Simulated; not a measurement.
# Metal on semiconductor: SiC/AlN/Zr

Aim: where the metal's Fermi level sits in the semiconductor's gap in SiC/AlN/Zr, and what the stack passes. The semiconductor is SiC zinc blende(111), undoped, with its far face capped by hydrogen, and the metal is Zr hcp(0001), with AlN wurtzite(0001) between them (whole bilayers). After relaxation the nearest pair at the metal is Zr–Al at 3.11 Å, at a slant. The common net has a side of 3.097 Å, which strains the semiconductor by +0.0 %, the layer between by -1.1 % and the metal by -4.1 %, against typed lattice constants near PBE's. The first steps treat the bulk crystals alone.

Calculated with an electronic-structure code; PBE DFT, plane waves, PAW files, in the first sound run; inputs show where later runs differ.

Most raw output is cut from this account.

## 1. Set-up

Symmetry: F-43m, No. 216, cubic system. Conventional cell: a = 4.380 Å, b = 4.380 Å, c = 4.380 Å, α = 90.00°, β = 90.00°, γ = 90.00°. Si has 4 C at 1.90 Å nearest. Nearest to C lie 4 Si at 1.90 Å. Farther neighbours are not listed.

Coordinates:

```cif
data_structure
_symmetry_space_group_name_H-M 'P 1'
_symmetry_Int_Tables_number 1
_cell_length_a 3.0970
_cell_length_b 3.0970
_cell_length_c 7.5866
_cell_angle_alpha 90.000
_cell_angle_beta 90.000
_cell_angle_gamma 120.000
_cell_volume 63.02
loop_
_atom_site_label
_atom_site_type_symbol
_atom_site_fract_x
_atom_site_fract_y
_atom_site_fract_z
_atom_site_occupancy
Si1 Si 0.00000 0.00000 0.00000 1
C2 C 0.00000 0.00000 0.25000 1
Si3 Si 0.33333 0.66667 0.33333 1
C4 C 0.33333 0.66667 0.58333 1
Si5 Si 0.66667 0.33333 0.66667 1
C6 C 0.66667 0.33333 0.91667 1
```

## 2. Layer spacing of the electrode, 6 atoms, electrode SiC zinc blende(111)

The electrode is held to the junction's net and relaxed along the normal; its spacing is used for the ideal lead layers.

input.yaml reads:

```yaml
crystal:
  lattice:
    - [3.097, 0.0, 0.0]
    - [-1.5485, 2.6820806755, 0.0]
    - [0.0, 0.0, 7.5866014998]
  atoms:
    - { symbol: Si, position: [0.0, 0.0, 0.0] }
    - { symbol: C, position: [0.0, 0.0, 0.25] }
    - { symbol: Si, position: [0.3333333333, 0.6666666667, 0.3333333333] }
    - { symbol: C, position: [0.3333333333, 0.6666666667, 0.5833333333] }
    - { symbol: Si, position: [0.6666666667, 0.3333333333, 0.6666666667] }
    - { symbol: C, position: [0.6666666667, 0.3333333333, 0.9166666667] }
kpoints:
  mp_grid: { grid: [12, 12, 4] }
scf:
  occupations: { method: fermi_dirac, width: 0.1 }
  max_iter: 150
hamiltonian:
  xc: pbe
relax:
  f_tol: 0.01
  max_steps: 40
  cell: { fix: [a, b, angles] }
```

Started as:

```console
$ dft run input.yaml --threads 4 --pin off --max-ram 16384MiB --backend cpu --events-out ev --progress --plain --runs-dir out
```

Wall time 6.4 s (4 threads of Arm Neoverse V1, shared host); peak memory 0.43 GiB.

Little changed from the start: no atom moved by 0.005 Å and no cell edge by 0.1 %.

Numbers from this step:

| Item | Value |
| --- | --- |
| free energy | -2661.4807 eV |
| Fermi energy | 10.07 eV |
| pressure | -0.01165 GPa |

## 3. Layer spacing of the electrode, 2 atoms, electrode Zr hcp(0001)

System of this step: Zr. It takes space group P6_3/mmc (No. 194, hexagonal). The conventional cell has a = 3.097 Å, b = 3.097 Å, c = 5.319 Å, α = 90.00°, β = 90.00°, γ = 120.00°. Nearest to Zr lie 12 Zr at 3.10 to 3.20 Å.

input.yaml, the sections that differ from step 2:

```yaml
crystal:
  lattice:
    - [3.097, 0.0, 0.0]
    - [-1.5485, 2.6820806755, 0.0]
    - [0.0, 0.0, 5.3190176471]
  atoms:
    - { symbol: Zr, position: [0.0, 0.0, 0.0] }
    - { symbol: Zr, position: [0.3333333333, 0.6666666667, 0.5] }
kpoints:
  mp_grid: { grid: [12, 12, 6] }
# scf, hamiltonian, relax: as in step 2
```

Run time: 2.9 s. Hardware: 4 threads; peak memory 0.37 GiB; 10 s of CPU time.

Relaxation path:

```
step  energy less that of the first step (eV)  largest force component (eV/Å)  pressure (GPa)  volume (Å³)
   1                                   0.0000                          0.0000            5.43        44.18
   2                                  -0.0034                          0.0000            3.23        45.08
   3                                  -0.0041                          0.0000            3.79        44.84
  4*                                  -0.0041                          0.0000            3.79        44.84
```

Relaxation steps marked * repeat the geometry before them on a plane-wave basis chosen anew for their cell, so energy and pressure can jump there.

The run keeps the 24 symmetry operations that it works with, so distortions that break them were not tested.

| conventional cell, symmetrised | before | after | change |
| --- | --- | --- | --- |
| a (Å) | 3.097 | 3.097 | -0.0 % |
| b (Å) | 3.097 | 3.097 | -0.0 % |
| c (Å) | 5.319 | 5.398 | +1.5 % |
| volume (Å³/atom) | 22.09 | 22.42 | +1.5 % |

Final coordinates:

```
Zr
1.0
     3.09700    0.00000    0.00000
    -1.54850    2.68208    0.00000
     0.00000    0.00000    5.39779
Zr
2
Direct
  0.00000 0.00000 0.00000
  0.33333 0.66667 0.50000
```

This step gave:

```yaml
free_energy: -8367.6296 eV
fermi_energy: 14.55 eV
pressure: 3.793 GPa
```

The cell grew by 1.5 % in volume.

## 4. Relaxation

System of this step: SiC/AlN/Zr. The cell holds 20 atoms: 3 C, 3 Si, 4 N, 4 Al, 5 Zr and 1 H. Its edges and angles: a = 3.097 Å, b = 3.097 Å, c = 44.802 Å, α = 90.0°, β = 90.0°, γ = 120.0°. Vacuum lies along c.

The bonds at the contact set its dipole, and with it the barrier heights, so the interface is relaxed first in a short slab. The dipole correction removes the field between the unlike outer faces.

input.yaml reads:

```yaml
crystal:
  lattice:
    - [3.097, 0.0, 0.0]
    - [-1.5485, 2.6820806755, 0.0]
    - [0.0, 0.0, 44.8016467425]
  atoms:
    - { symbol: C, position: [0.0, 0.0, 0.1785648649] }
    - { symbol: Si, position: [0.33333333, 0.66666667, 0.1926763282] }
    - { symbol: C, position: [0.33333333, 0.66666667, 0.235010718] }
    - { symbol: Si, position: [0.66666667, 0.33333333, 0.2491221812] }
    - { symbol: C, position: [0.66666667, 0.33333333, 0.291456571] }
    - { symbol: Si, position: [0.0, 0.0, 0.3055680342] }
    - { symbol: "N", position: [0.0, 0.0, 0.3473075714] }
    - { symbol: Al, position: [0.33333333, 0.66666667, 0.3606269865] }
    - { symbol: "N", position: [0.33333333, 0.66666667, 0.403745771] }
    - { symbol: Al, position: [0.0, 0.0, 0.4170651861] }
    - { symbol: "N", position: [0.0, 0.0, 0.4601839706] }
    - { symbol: Al, position: [0.33333333, 0.66666667, 0.4735033857] }
    - { symbol: "N", position: [0.33333333, 0.66666667, 0.5166221702] }
    - { symbol: Al, position: [0.0, 0.0, 0.5299415853] }
    - { symbol: Zr, position: [0.33333333, 0.66666667, 0.5839877181] }
    - { symbol: Zr, position: [0.66666667, 0.33333333, 0.6433495723] }
    - { symbol: Zr, position: [0.33333333, 0.66666667, 0.7027114266] }
    - { symbol: Zr, position: [0.66666667, 0.33333333, 0.7620732808] }
    - { symbol: Zr, position: [0.33333333, 0.66666667, 0.8214351351] }
    - { symbol: H, position: [0.0, 0.0, 0.154012196] }
kpoints:
  mp_grid: { grid: [8, 8, 1] }
scf:
  occupations: { method: fermi_dirac, width: 0.1 }
  max_iter: 150
hamiltonian:
  xc: pbe
efield:
  axis: 3
  dipole_correction: true
relax:
  f_tol: 0.04
  max_steps: 60
output:
  forces: true
```

Wall time 75 s (4 threads); peak memory 1.1 GiB; 4.9 min of CPU time.

This run has no spin polarisation although its electron count is odd.

Relaxation path:

```
step  energy less that of the first step (eV)  largest force component (eV/Å)
   1                                   0.0000                          1.1944
   2                                  -0.1669                          0.7972
   3                                  -0.2459                          0.4489
   4                                  -0.2395                          0.5380
   5                                  -0.2557                          0.0481
   6                                  -0.2554                          0.1020
   7                                  -0.2559                          0.0067
```

Relaxation steps 4, 6 were tried and not accepted.

Forces are held to the 6 operations that the run works with; a distortion that breaks them can't arise in this run.

The atoms that moved most (Å):

| atom | dx | dy | dz | length |
| --- | --- | --- | --- | --- |
| Zr18 | 0.000 | 0.000 | 0.232 | 0.232 |
| Zr17 | 0.000 | 0.000 | 0.173 | 0.173 |
| Zr15 | 0.000 | 0.000 | 0.144 | 0.144 |
| N7 | 0.000 | 0.000 | -0.135 | 0.135 |
| N9 | 0.000 | 0.000 | -0.121 | 0.121 |
| Zr19 | 0.000 | 0.000 | 0.112 | 0.112 |
| Zr16 | 0.000 | 0.000 | 0.107 | 0.107 |
| N11 | 0.000 | 0.000 | -0.103 | 0.103 |

This step gave:

| Item | Value |
| --- | --- |
| free energy | -27291.9631 eV |
| Fermi energy | 7.762 eV |

The largest force component on a free atom ends at 0.0067 eV/Å. At one or more of this run's solves the program warned of density in the dipole ramp over its bound, where dipole, forces and levels can be off.

## 5. The contact's transmission, atomic planes in the barrier 4, gap between the electrodes 7.6 Å

This step: PBE DFT, plane waves, PAW files; ballistic transmission by layer matching between semi-infinite leads.

System of this step: SiC/AlN/Zr. The cell holds 31 atoms: 7 C, 7 Si, 2 N, 2 Al, 12 Zr and 1 H. Cell: a = 3.097 Å, b = 3.097 Å, c = 68.116 Å, α = 90.0°, β = 90.0°, γ = 120.0°. Regions: left electrode, 14 atoms (7 C and 7 Si); barrier, 4 atoms (2 N and 2 Al); right electrode, 12 atoms (12 Zr). Vacuum lies along c.

The semiconductor is one lead and the metal the other. The lead's open channels mark its band edges against the Fermi level.

input.yaml reads:

```yaml
crystal:
  lattice:
    - [3.097, 0.0, 0.0]
    - [-1.5485, 2.6820806755, 0.0]
    - [0.0, 0.0, 68.1155164105]
  atoms:
    - { symbol: C, position: [0.66666667, 0.33333333, 0.1189156367] }
    - { symbol: Si, position: [0.0, 0.0, 0.1281955976] }
    - { symbol: C, position: [0.0, 0.0, 0.156038932] }
    - { symbol: Si, position: [0.33333333, 0.66666667, 0.165318893] }
    - { symbol: C, position: [0.33333333, 0.66666667, 0.1931622273] }
    - { symbol: Si, position: [0.66666667, 0.33333333, 0.2024421883] }
    - { symbol: C, position: [0.66666667, 0.33333333, 0.2302855226] }
    - { symbol: Si, position: [0.0, 0.0, 0.2395654836] }
    - { symbol: C, position: [0.0, 0.0, 0.2674088179] }
    - { symbol: Si, position: [0.33333333, 0.66666667, 0.2766887789] }
    - { symbol: C, position: [0.33333333, 0.66666667, 0.3045321132] }
    - { symbol: Si, position: [0.66666667, 0.33333333, 0.3138120742] }
    - { symbol: C, position: [0.66666667, 0.33333333, 0.3418989486] }
    - { symbol: Si, position: [0.0, 0.0, 0.35046387] }
    - { symbol: "N", position: [0.0, 0.0, 0.3770966883] }
    - { symbol: Al, position: [0.33333333, 0.66666667, 0.3869923921] }
    - { symbol: "N", position: [0.33333333, 0.66666667, 0.414424197] }
    - { symbol: Al, position: [0.0, 0.0, 0.4247691561] }
    - { symbol: Zr, position: [0.33333333, 0.66666667, 0.4621091868] }
    - { symbol: Zr, position: [0.66666667, 0.33333333, 0.5006181701] }
    - { symbol: Zr, position: [0.33333333, 0.66666667, 0.5406323552] }
    - { symbol: Zr, position: [0.66666667, 0.33333333, 0.5802546935] }
    - { symbol: Zr, position: [0.33333333, 0.66666667, 0.6198770319] }
    - { symbol: Zr, position: [0.66666667, 0.33333333, 0.6594993703] }
    - { symbol: Zr, position: [0.33333333, 0.66666667, 0.6991217086] }
    - { symbol: Zr, position: [0.66666667, 0.33333333, 0.738744047] }
    - { symbol: Zr, position: [0.33333333, 0.66666667, 0.7783663853] }
    - { symbol: Zr, position: [0.66666667, 0.33333333, 0.8179887237] }
    - { symbol: Zr, position: [0.33333333, 0.66666667, 0.8576110621] }
    - { symbol: Zr, position: [0.66666667, 0.33333333, 0.8972334004] }
    - { symbol: H, position: [0.66666667, 0.33333333, 0.1027665996] }
kpoints:
  mp_grid: { grid: [12, 12, 1] }
scf:
  occupations: { method: fermi_dirac, width: 0.1 }
  max_iter: 150
hamiltonian:
  xc: pbe
efield:
  axis: 3
  dipole_correction: true
output:
  transmission:
    kmesh: [18, 18]
    e_range: [-2.5, 2.5]
    de: 0.05
    leads: [[5, 7], [24, 26]]
  dos: { projected: true, e_range: [-6, 5], de: 0.05 }
  write_potential: true
  write_density: true
  volumetric_format: npy
  elf: true
```

The job ended after 4.7 min (4 threads; peak memory 2.9 GiB).

Numbers from this step:

| Quantity | Value |
| --- | --- |
| free energy | -58278.9075 eV |
| Fermi energy | 9.892 eV |
| level to which the leads are filled | 0 eV from the Fermi level |
| transmission at the Fermi level (a spin, zone mean) | 0.005569 |
| channels of the lower lead | 0.02778 |
| channels of the upper lead | 0.7191 |
| potential step in the lower lead | 124.3 meV |
| potential step in the upper lead | 7.2 meV |

One spin. Table of transmission, zone mean by energy, zero at the Fermi level:

```csv
energy (eV),"transmission, zone mean"
-2.400,0.00832
-2.200,0.00373
-2.000,6.8e-4
-1.800,3.8e-5
-1.600,0
-1.400,0
-1.200,0
-1.000,0
-0.800,0
-0.600,0
-0.400,0
-0.200,0
0.000,0.00557
0.100,0.0179
0.200,0.00241
0.400,0
0.600,0.0181
0.800,0.0191
1.000,0.0210
1.200,0.0200
1.400,0.0215
1.600,0.0255
1.800,0.0405
2.000,0.0836
2.100,0.118
2.200,0.106
2.350,0.106
2.400,0.0921
```

One spin. Open channels, zone mean against energy, zero at the Fermi level:

| energy (eV) | lower lead | upper lead |
| --- | --- | --- |
| -2.400 | 0.769 | 0.833 |
| -2.200 | 0.620 | 0.917 |
| -2.000 | 0.435 | 0.75 |
| -1.800 | 0.287 | 0.590 |
| -1.600 | 0.0648 | 0.590 |
| -1.400 | 0 | 0.645 |
| -1.200 | 0 | 0.787 |
| -1.000 | 0 | 0.991 |
| -0.800 | 0 | 1.18 |
| -0.600 | 0 | 1.32 |
| -0.400 | 0 | 0.917 |
| -0.200 | 0 | 0.682 |
| 0.000 | 0.0278 | 0.719 |
| 0.200 | 0.0648 | 1.13 |
| 0.400 | 0.120 | 1.21 |
| 0.600 | 0.176 | 1.16 |
| 0.800 | 0.213 | 1.12 |
| 1.000 | 0.306 | 0.991 |
| 1.200 | 0.343 | 0.858 |
| 1.400 | 0.361 | 1.02 |
| 1.600 | 0.472 | 0.997 |
| 1.800 | 0.565 | 1.13 |
| 2.000 | 0.602 | 1.26 |
| 2.200 | 0.639 | 1.20 |
| 2.400 | 0.843 | 1.13 |

Transmission over k1 and k2. At 0.0000 eV from the Fermi level.

Ten even steps from '0' (0.000) to '9' (0.213):
```
090000000900000000
000000000000000000
000000000000000000
000000000000000000
000000000000000000
000000000000000000
000000000000000000
000000000000000000
990000000000000009
000000000000000000
000000000000000000
000000000000000000
000000000000000000
000000000000000000
000000000000000000
000000000000000000
000000000900000009
900000000900000000
```
Columns: k1 (b1) from -0.5 to 0.444; rows upwards: k2 (b2) from -0.5 to 0.444.

Projected DOS an atom over height of the atomic layer and energy from the Fermi level. Layers: H C Si C Si C Si C Si C Si C Si C Si N Al N Al Zr Zr Zr Zr Zr Zr Zr Zr Zr Zr Zr Zr; projections on atoms miss part of the total, and the computed bands can run out at the top of the range; a column is the mean of 2 neighbouring layers, the last of those left over.

Values in states/eV, 22 rows by 16 columns, each cell a mean:
```
0.09 0.12 0.15 0.17 0.16 0.13 0.14 0.14 0.17 0.68 0.96 0.88 0.90 0.87 0.96 1.26
0.03 0.09 0.12 0.11 0.12 0.14 0.13 0.15 0.14 0.82 1.30 1.23 1.19 1.24 1.29 1.29
0.02 0.06 0.09 0.09 0.10 0.13 0.16 0.18 0.10 0.62 1.20 1.17 1.21 1.18 1.13 1.01
0.01 0.04 0.07 0.06 0.07 0.07 0.06 0.07 0.05 0.55 1.11 1.28 1.26 1.27 1.20 1.19
0.01 0.03 0.05 0.06 0.05 0.05 0.07 0.08 0.05 0.83 1.59 1.59 1.57 1.56 1.57 1.84
0.00 0.01 0.02 0.02 0.03 0.05 0.07 0.07 0.04 0.80 1.57 1.67 1.68 1.68 1.42 1.96
0.00 0.00 0.00 0.01 0.02 0.04 0.05 0.05 0.04 0.49 0.80 0.79 0.79 0.83 1.01 2.15
0.00 0.00 0.00 0.00 0.00 0.00 0.00 0.01 0.04 0.79 1.29 1.19 1.18 1.16 1.12 1.38
0.00 0.00 0.00 0.00 0.00 0.00 0.00 0.01 0.11 0.70 1.30 1.39 1.42 1.41 1.50 1.58
0.00 0.00 0.00 0.00 0.00 0.00 0.00 0.01 0.08 0.64 1.43 1.39 1.36 1.36 1.30 1.30
0.14 0.09 0.06 0.04 0.02 0.01 0.00 0.00 0.08 0.65 0.85 0.85 0.88 0.88 0.80 0.90
0.21 0.20 0.25 0.24 0.19 0.09 0.03 0.01 0.10 0.92 1.34 1.36 1.35 1.34 1.40 1.18
0.27 0.35 0.37 0.37 0.32 0.21 0.07 0.02 0.08 0.73 1.25 1.23 1.21 1.23 1.28 1.09
0.32 0.49 0.54 0.53 0.49 0.40 0.19 0.06 0.32 0.38 1.03 1.01 1.01 1.03 1.01 0.56
0.36 0.59 0.56 0.48 0.52 0.51 0.38 0.14 0.47 0.20 0.47 0.49 0.52 0.49 0.45 0.32
0.29 0.56 0.49 0.47 0.54 0.55 0.50 0.24 0.67 0.18 0.20 0.24 0.25 0.26 0.20 0.21
0.35 0.70 0.49 0.60 0.50 0.61 0.63 0.31 0.50 0.14 0.18 0.16 0.16 0.16 0.18 0.15
0.32 0.59 0.53 0.55 0.55 0.52 0.59 0.62 0.53 0.14 0.11 0.13 0.14 0.13 0.11 0.09
0.31 0.51 0.55 0.55 0.58 0.52 0.62 0.78 0.75 0.18 0.10 0.08 0.08 0.09 0.10 0.06
0.35 0.41 0.46 0.41 0.42 0.50 0.45 0.62 0.66 0.17 0.08 0.08 0.08 0.08 0.08 0.02
0.33 0.33 0.40 0.35 0.38 0.44 0.50 0.75 0.44 0.12 0.02 0.04 0.05 0.05 0.02 0.00
0.44 0.34 0.36 0.39 0.42 0.38 0.45 0.68 0.40 0.17 0.00 0.00 0.00 0.00 0.00 0.00
```
Columns: height of the atomic layer (Å) from 7.55 to 61.1 (not evenly spaced); rows upwards: energy from the Fermi level (eV) from -6 to 2.4.

Electrostatic potential energy in the ca plane at fractional y = 0.667, with atoms of Si and C and Al and N and Zr within 0.2 Å of it. With pseudopotentials it is smooth inside the atoms' cores, unlike the true potential.

Values in eV, 5 rows by 16 columns, each cell a mean:
```
  8  10   9  -1   7   1   3   9   8  10   4   3  11   7  10   3
  4   5   8   3   9   5   5   8   2   9   6   6   9  -3   6   5
-23 -20 -17  -5  11  10   9   2  -5  -2 -23  10   0 -44 -10  10
-31 -28 -28 -12  11  11   9   0  -1  -7 -37   9  -3 -52 -15  11
 -3  -1   4   4  10   7   7   6  -3   7   2   8   6 -17   2   8
```
Columns run along c (16.0 Å, from fractional 0.26 to 0.50 of the cell; values clipped at the 3rd and 97th percentile), rows up along a (3.1 Å). Atoms in or near the plane, at fractional coordinates: Si at (0.28, 0.33), C at (0.30, 0.33), Al at (0.39, 0.33), N at (0.41, 0.33), Zr at (0.46, 0.33).

Valence density in the ca plane at fractional y = 0.667, with atoms of Si and C and Al and N and Zr within 0.2 Å of it. It is the smooth field of the valence electrons, not physical close to the nuclei.

Ten even steps from '0' (0.1 e/Å³) to '9' (3.8 e/Å³), each cell a mean:
```
00001100000000000111100011000000000000000000
00001100000000000111100011000000000000000000
00001100000110000011000000000000100000001100
00000100012221000000000000000013310000147620
00000000123431000000000000000148831000289961
00000000123441000000000000000148841000399961
00000000012321000000000000000124420000158730
00001100000110000000000000000001100000012100
```
Columns run along c (16.0 Å, from fractional 0.25 to 0.48 of the cell), rows up along a (3.1 Å). Atoms in or near the plane, at fractional coordinates: Si at (0.28, 0.33), C at (0.30, 0.33), Al at (0.39, 0.33), N at (0.41, 0.33), Zr at (0.46, 0.33).

ELF in the ca plane at fractional y = 0.667, with atoms of Si and C and Al and N and Zr within 0.2 Å of it. It is the smooth field of the valence electrons, not physical close to the nuclei.

Ten even steps from '0' (0.00) to '9' (0.92), each cell a mean:
```
00000000000000013445799843467762113554346899
00000000000000013555799843467762012443346899
00000000000000001223578632368863246886323578
00000000000000000001234311257644787887311233
00000000000000000000001000132224995267400001
00000000000000000000000000132224995157400000
00000000000000000000123211256534787787310123
00000000000000001123578632368863356887323577
```
Columns run along c (16.0 Å, from fractional 0.01 to 0.24 of the cell), rows up along a (3.1 Å). Atoms in or near the plane, at fractional coordinates: Si at (0.17, 0.33), C at (0.19, 0.33).

The semiconductor's channels close between -1.55 and -0.15 eV. In the worse lead the potential repeats within 124 meV, which the program flags as too much for a lead, so a field runs through the lead, as a polar stacking gives, or the lead is short. At one or more of this run's solves the program warned of density in the dipole ramp over its bound, where dipole, forces and levels can be off.

[end of part 1 of 3]

[Logs are printed without paths, hosts, clocks, repeated set-up lines and the standing remarks that a program may print on its own settings, such as how far it seeks lower states.]

[Hosts, paths, dates, database ids (printed as entryN), source tags and the programs' standing remarks are cut or masked in the printed files.]
